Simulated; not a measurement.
# Li3LaIn2 (built on the sites of a database entry of Li3LaBi2): phonon inputs changed, part 2 of 2

Aim: a phonon run on Li3LaIn2 (built on the sites of a database entry of Li3LaBi2) at the usual settings, then tests of other inputs against it.

DFT PBEsol, scalar-relativistic, plane waves, PAW.

So far, highest frequency on the path or at a solved wavevector (cm⁻¹): step 3 (response at finite wavevector) 333.

The structure was built from a prototype and need not be the compound's stable phase.

## Step 4: Test: SCF threshold 1e-05 eV

The change under test: SCF threshold 1e-05 eV. Left out, the threshold of a response run is 1e-10 eV or tighter, since second derivatives need a tighter ground state than energies do; the typed value is looser. Against the base run the input also has a 2×2×2 q mesh, a 10×10×6 k mesh and a cap on SCF iterations.

Input file input.yaml:

```yaml
crystal:
  lattice:
    - [4.9034678609, 0.0, 0.0]
    - [-2.4517339304, 4.2465277342, 0.0]
    - [0.0, 0.0, 6.5931829754]
  atoms:
    - { symbol: Li, position: [0.3333333333, 0.6666666667, 0.675319603] }
    - { symbol: Li, position: [0.6666666667, 0.3333333333, 0.324680397] }
    - { symbol: Li, position: [0.0, 0.0, 0.5] }
    - { symbol: La, position: [0.0, 0.0, 0.0] }
    - { symbol: In, position: [0.3333333333, 0.6666666667, 0.2421021491] }
    - { symbol: In, position: [0.6666666667, 0.3333333333, 0.7578978509] }
kpoints:
  mp_grid: { grid: [10, 10, 6] }
hamiltonian:
  xc: pbesol
scf:
  occupations: { method: methfessel_paxton, width: 0.2 }
  max_iter: 70
  convergence: { dr2_threshold: 1.0e-05 }
output:
  eigenvalues: true
phonons:
  method: dfpt
  qmesh: [2, 2, 2]
  temperatures: { t_max: 1000, t_step: 50 }
  qpath:
    path:
      - [[0.0, 0.0, 0.0], [0.5, 0.0, 0.0], [0.33333333, 0.33333333, 0.0], [0.0, 0.0, 0.0], [0.0, 0.0, 0.5], [0.5, 0.0, 0.5], [0.33333333, 0.33333333, 0.5], [0.0, 0.0, 0.5]]
      - [[0.5, 0.0, 0.5], [0.5, 0.0, 0.0]]
      - [[0.33333333, 0.33333333, 0.5], [0.33333333, 0.33333333, 0.0]]
    npoints: 10
```

On the command line:

```bash
dft run input.yaml --threads 8 --pin off --max-ram 14336MiB --backend cpu --events-out ev --progress --plain --runs-dir out
```

Numbers of over 12 decimals in the logs are rounded to 6 here.

The log of the run:

```text
Warning: phonons: the dynamical matrix that this run interpolates holds no multipole term above the dipole-dipole one, and a site of this crystal is no centre of inversion, so its interpolated transverse optical and acoustic branches and sound speeds can stay off near Gamma, and the density of states and the thermodynamics with them. What a run solves at a wave vector of phonons.qpoints, Gamma apart, where the deck admits one, is free of this, and under fd what a larger phonons.supercell samples
Engine: dft, aarch64-unknown-linux-gnu
Pseudopotentials: kind: paw
Pseudopotential: Li, paw, valence charge 3, recommended cutoff 420 eV (normal), Li.paw
Pseudopotential: La, paw, valence charge 11, recommended cutoff 420 eV (normal), La.paw
Pseudopotential: In, paw, valence charge 13, recommended cutoff 420 eV (normal), In.paw
Functional definition: PBEsol
  exchange = pbesol_x
  correlation = pbesol_c
Crystal: 6 atoms, lattice volume = 137.288 Å³
Basis set: ecut = 420 eV, 2669 PW (Γ), exchange–correlation on 72×72×90 points (8 copies of the dense FFT grid, shifted against one another)
Bands: 29, of which v1, the nominal top of the filled ones, is band 23 counted from 1 (22 counted from 0)
Symmetry: 12 space group operations
k-points: 72 of 600
Non-local potential: Li, projectors of the file, l = 0: 3, l = 1: 2, l = 2: 1
Non-local potential: La, projectors of the file, l = 0: 3, l = 1: 2, l = 2: 2, l = 3: 3
Non-local potential: In, projectors of the file, l = 0: 2, l = 1: 2, l = 2: 2, l = 3: 2
PAW form: soft (Blöchl's): semilocal exchange-correlation on the pseudo side does not see the compensation charge
PAW frozen core: La, regenerated for the run's functional, and the local potential with it (the file was generated under x = pbe(κ = 0.804, μ = 0.219515), c = pbe(β = 0.066725))
PAW frozen core: In, regenerated for the run's functional, and the local potential with it (the file was generated under x = pbe(κ = 0.804, μ = 0.219515), c = pbe(β = 0.066725))
PAW one-centre angular grid: Li, 110 points (default); XC on 64 Gauss nodes
PAW one-centre angular grid: La, 590 points (default); XC on 64 Gauss nodes
PAW one-centre angular grid: In, 590 points (default); XC on 64 Gauss nodes
Initial density: superposition of atomic densities (neutral atoms: chi_scale 0, normalization atom), corrected by the library's trained network
Initial wavefunctions: pseudopotential atomic-orbital guess
Functional: x = pbesol(κ = 0.804, μ = 0.123457), c = pbesol(β = 0.046)
SCF iter   1: F=—  HF=-17822.760769 eV  |F-HF|=—  |Δ(HF+E_count)|=         —  Δρ=3.09e-3  dr2=1.71e-2  ethr=1.77e-3  ⟨swp⟩=5.8  Hψ=8772  notcnv=0
preconditioner: auto → Kerker (q_TF=auto, 2.274 Å⁻¹)  [metal: Δε(μ)=0.015 eV  Ē_g=12.096 eV  σ=0.200 eV  W_gap=0.06  n_scr=22 (ndim 8)  ℏωp=19.5 eV  f_vac=0.000  D(μ)=3.33/eV (n_scr^D=22)]
SCF iter   2: F=—  HF=-17822.756147 eV  |F-HF|=—  |Δ(HF+E_count)|=   4.62e-3  S|Δr|=    0.00e0  Δρ=1.69e-3  dr2=5.95e-3  ethr=3.71e-5  ⟨swp⟩=2.6  Hψ=4294  notcnv=0
SCF iter   3: F=—  HF=-17822.754520 eV  |F-HF|=—  |Δ(HF+E_count)|=   1.63e-3  S|Δr|=    0.00e0  Δρ=4.66e-4  dr2=7.43e-4  ethr=1.29e-5  ⟨swp⟩=2.5  Hψ=3747  notcnv=0
SCF iter   4: F=—  HF=-17822.754367 eV  |F-HF|=—  |Δ(HF+E_count)|=   1.52e-4  S|Δr|=    0.00e0  Δρ=9.44e-5  dr2=2.63e-5  ethr=1.62e-6  ⟨swp⟩=2.0  Hψ=2360  notcnv=0
SCF iter   5: F=-17822.754362 eV  HF=-17822.754363 eV  |F-HF|=1.34e-6  |Δ(HF+E_count)|=   3.92e-6  S|Δr|=    0.00e0  Δρ=3.16e-5  dr2=2.87e-6  ethr=2.17e-8  ⟨swp⟩=14.7  Hψ=21648  notcnv=0
SCF 1 converged in 5 iterations: F = -17822.754362 eV  dr2 = 2.87e-6
[...]
SCF 2 converged in 2 iterations: F = -17822.754363 eV  dr2 = 1.40e-6
phonons: the bands overlap, so this run is a metal and interpolates without the dipole-dipole term. If the crystal is really an insulator or semiconductor, its LO-TO splitting is missing
NSCF: frozen V_eff on 72 k-points
NSCF: frozen V_eff on 172 k-points
DFPT response loops at q = (0, 0, 0) (fractional): preconditioner auto → Kerker (q_TF=auto, 2.274 Å⁻¹) (partly filled bands, converged f_vac=0.000); β = 1.00, the filter's whole step (`scf.mixing.beta` (0.50) is not read by the response loops under this deck's `scf.mixing.preconditioner`; to damp them name `kerker` or `kerker_dos`, under which they read `scf.mixing.beta`, and type it under 1.00, their step now; both keys bind the ground state too); Broyden in place of MSR1
NSCF: frozen V_eff on 344 k-points
DFPT response loops at q = (0, 0, -0.5) (fractional): mixed as the last ones told, above
NSCF: frozen V_eff on 344 k-points
DFPT response loops at q = (0, -0.5, 0) (fractional): mixed as the last ones told, above
```

Wall time 4 min (8 threads of Arm Neoverse V2, shared host); peak memory 2.3 GiB.

The run was cut off at its time limit.

The program's message: “Warning: rende”

The fault put into the input: an SCF threshold too loose for phonons.

## Step 5: Test: a typed displacement of 0.002 Å

The change under test: a typed displacement of 0.002 Å. A short step drowns in force noise and a long one picks up anharmonic terms. Against the base run the input also has finite displacements, to which this key belongs, in place of linear response, in the unit cell.

input.yaml, the sections that differ from step 4:

```yaml
kpoints:
  mp_grid: { grid: [9, 9, 6] }
scf:
  occupations: { method: methfessel_paxton, width: 0.2 }
phonons:
  method: fd
  supercell: [1, 1, 1]
  amplitude: 0.002
# crystal, hamiltonian, output: as in step 4
```

The log of the run:

```text
[...]
Crystal: 6 atoms, lattice volume = 137.288 Å³
Basis set: ecut = 420 eV, 2669 PW (Γ), exchange–correlation on 72×72×90 points (8 copies of the dense FFT grid, shifted against one another)
Bands: 29, of which v1, the nominal top of the filled ones, is band 23 counted from 1 (22 counted from 0)
Symmetry: 12 space group operations
k-points: 62 of 486
[...]
SCF iter   1: F=—  HF=-17822.759828 eV  |F-HF|=—  |Δ(HF+E_count)|=         —  Δρ=3.11e-3  dr2=1.71e-2  ethr=1.77e-3  ⟨swp⟩=5.8  Hψ=7685  notcnv=0
[...]
SCF iter  10: F=-17822.753617 eV  HF=-17822.753617 eV  |F-HF|=0.00e0  |Δ(HF+E_count)|=    0.00e0  S|Δr|=    0.00e0  Δρ=3.43e-8  dr2=3.06e-12  ethr=1.00e-12  ⟨swp⟩=7.1  Hψ=7832  notcnv=0
SCF 1 converged in 10 iterations: F = -17822.753617 eV  dr2 = 3.06e-12
[...]
Symmetry: 2 space group operations
k-points: 140 of 486 (time reversal used)
[...]
SCF iter   8: F=-17822.753606 eV  HF=-17822.753606 eV  |F-HF|=0.00e0  |Δ(HF+E_count)|=    0.00e0  S|Δr|=    0.00e0  Δρ=1.59e-8  dr2=6.24e-13  ethr=1.00e-12  ⟨swp⟩=5.9  Hψ=17323  notcnv=0
SCF 2 converged in 8 iterations: F = -17822.753606 eV  dr2 = 6.24e-13
[...]
SCF iter   7: F=-17822.753614 eV  HF=-17822.753614 eV  |F-HF|=3.64e-12  |Δ(HF+E_count)|=    0.00e0  S|Δr|=    0.00e0  Δρ=2.76e-8  dr2=1.56e-12  ethr=1.00e-12  ⟨swp⟩=5.4  Hψ=17652  notcnv=0
SCF 3 converged in 7 iterations: F = -17822.753614 eV  dr2 = 1.56e-12
[...]
SCF iter   7: F=-17822.753610 eV  HF=-17822.753610 eV  |F-HF|=3.64e-12  |Δ(HF+E_count)|=  7.28e-12  S|Δr|=    0.00e0  Δρ=2.08e-8  dr2=9.14e-13  ethr=1.00e-12  ⟨swp⟩=5.9  Hψ=18079  notcnv=0
SCF 4 converged in 7 iterations: F = -17822.753610 eV  dr2 = 9.14e-13
[...]
SCF iter   5: F=-17822.753611 eV  HF=-17822.753611 eV  |F-HF|=3.64e-12  |Δ(HF+E_count)|=    0.00e0  S|Δr|=    0.00e0  Δρ=2.17e-8  dr2=1.07e-12  ethr=1.00e-12  ⟨swp⟩=5.5  Hψ=15868  notcnv=0
SCF 5 converged in 5 iterations: F = -17822.753611 eV  dr2 = 1.07e-12
[...]
SCF iter   7: F=-17822.753613 eV  HF=-17822.753613 eV  |F-HF|=0.00e0  |Δ(HF+E_count)|=    0.00e0  S|Δr|=    0.00e0  Δρ=3.00e-8  dr2=1.66e-12  ethr=1.00e-12  ⟨swp⟩=5.6  Hψ=17925  notcnv=0
SCF 6 converged in 7 iterations: F = -17822.753613 eV  dr2 = 1.66e-12
[...]
SCF iter   5: F=-17822.753612 eV  HF=-17822.753612 eV  |F-HF|=0.00e0  |Δ(HF+E_count)|=  7.28e-12  S|Δr|=    0.00e0  Δρ=1.91e-8  dr2=8.48e-13  ethr=1.00e-12  ⟨swp⟩=5.8  Hψ=16016  notcnv=0
SCF 7 converged in 5 iterations: F = -17822.753612 eV  dr2 = 8.48e-13
SCF converged after 10 iterations
[...]
Free energy (F): -17822.753617 eV
[...]
Internal energy: -17822.756100 eV  (E = F + TS)
E sigma→0 (E₀):  -17822.754238 eV
Entropy (-TS):   0.002483 eV (0.414 meV/atom)
Fermi energy:    7.068614 eV
[...]
--- Forces (eV/Å), atoms counted from 1 ---
  atom   1  Li     0.00000000    -0.00000000     0.00051411
  atom   2  Li     0.00000000     0.00000000    -0.00051411
  atom   3  Li     0.00000000     0.00000000     0.00000000
  atom   4  La    -0.00000000     0.00000000     0.00000000
  atom   5  In    -0.00000000     0.00000000    -0.00023507
  atom   6  In     0.00000000     0.00000000     0.00023507
  max |Σ_I F_I| component: 6.94e-18 eV/Å
--- Band table (eV; the first three rows and the last of 62) ---
  k-point 0: bands = [... 19 lower, 4.6324, 6.4695, 6.4695, 8.4505, 8.4505, 8.4629, 8.7199, 8.7199, ... 2 higher]
  k-point 1: bands = [... 19 lower, 5.1087, 6.5195, 6.5195, 8.3038, 8.3038, 8.3320, 8.6115, 8.6115, ... 2 higher]
  k-point 2: bands = [... 19 lower, 5.9891, 6.6337, 6.6337, 7.8835, 8.1119, 8.1119, 8.3983, 8.3983, ... 2 higher]
  k-point 61: bands = [... 19 lower, 5.3892, 5.3892, 5.7948, 5.9193, 8.0588, 8.0588, 8.6181, 8.9369, ... 2 higher]
--- Phonons: 6 displaced members + reference (amplitude 0.002 Å, Σ member SCF iterations 39) ---
  symmetry images taken by strict's conditions (phonons.symmetry_images: auto; settled by no image being taken that strict refuses)
  ASR residual: 3.441e-4 → 0.000e0 eV/Å²; symmetrization residual: 1.151e-4 eV/Å²
  largest component of a force at the reference: 5.1e-4 eV/Å
  ASR residual per site (eV/Å²): 9.51e-5 9.51e-5 8.05e-5 3.44e-4 9.01e-5 9.01e-5
[...]
zero-point energy: 0.195217 eV/cell   skipped modes (ω ≤ 0): 3   left out of the sums: 7.41e-5 of the cell's modes: C_V's classical limit lies that fraction below 3 k_B per atom; for a crystal, a wire or a layer, F and S can be off by more, and a phonons.interpolated_qmesh denser along its periods is the remedy for the sampling
```

Run time: 36 s. Hardware: 8 threads; peak memory 0.9 GiB; 4.6 min of CPU time.

Numbers from this step:

* sum-rule residual before enforcement: 3.44e-4 eV/Å²
* highest optical mode at the zone centre (no LO-TO term): 307.8 cm⁻¹
* lowest optical zone-centre mode: 61.53 cm⁻¹

Patterns of degenerate modes are one choice out of their space. Modes at Γ, with each element's share of the kinetic energy:

```csv
mode,frequency (cm⁻¹),symmetry,Li %,La %,In %
1,0.0,acoustic,5,36,59
2,0.0,acoustic,5,36,59
3,0.0,acoustic,5,36,59
4,61.5,A1g,2,0,98
5,73.6,Eg,3,0,97
6,73.6,Eg,3,0,97
7,105.4,A2u,2,61,38
8,127.7,Eu,0,63,36
9,127.7,Eu,0,63,36
10,197.5,Eu,96,1,2
11,197.5,Eu,96,1,2
12,240.5,A1g,98,0,2
13,242.6,A2u,95,1,3
14,304.3,Eg,97,0,3
15,304.3,Eg,97,0,3
16,305.4,A2u,98,2,0
17,307.8,Eu,98,0,2
18,307.8,Eu,98,0,2
```

With finite displacements and a typed displacement of 0.002 Å in place of linear response, the modes at Γ move by less than 0.1 cm⁻¹.

## Step 6: Results

| Property | Result |
| --- | --- |
| highest optical mode at the zone centre (no LO-TO term), base | 308 cm⁻¹ |
| lowest optical zone-centre mode, base | 61.5 cm⁻¹ |
| highest optical mode at the zone centre (no LO-TO term), a typed displacement of 0.002 Å | 308 cm⁻¹ |
| lowest optical zone-centre mode, a typed displacement of 0.002 Å | 61.5 cm⁻¹ |

What this shows: With SCF threshold 1e-05 eV the run was stopped at its time limit after 240 s, which says nothing on the setting. With finite displacements and a typed displacement of 0.002 Å in place of linear response, the modes at Γ move by less than 0.1 cm⁻¹. The base run itself has imaginary modes: it ran to its end, but the structure is not a minimum. With no gap, or one that is small against the smearing, the frequencies hang on the k mesh and the smearing, most of all near Kohn anomalies. Spin-orbit coupling is left out, which can matter for the heavy elements here. A phonon run warned that its eigensolver left some bands unconverged in a pass. The starting cell was built on a prototype and not taken from a measurement, so the phase need not exist. These are harmonic frequencies at zero temperature: anharmonic shifts, linewidths and thermal expansion are left out.

[Logs are printed without paths, hosts, clocks, repeated set-up lines and the standing remarks that a program may print on its own settings, such as how far it seeks lower states.]

[Hosts, paths, dates, database ids (printed as entryN), source tags and the programs' standing remarks are cut or masked in the printed files.]
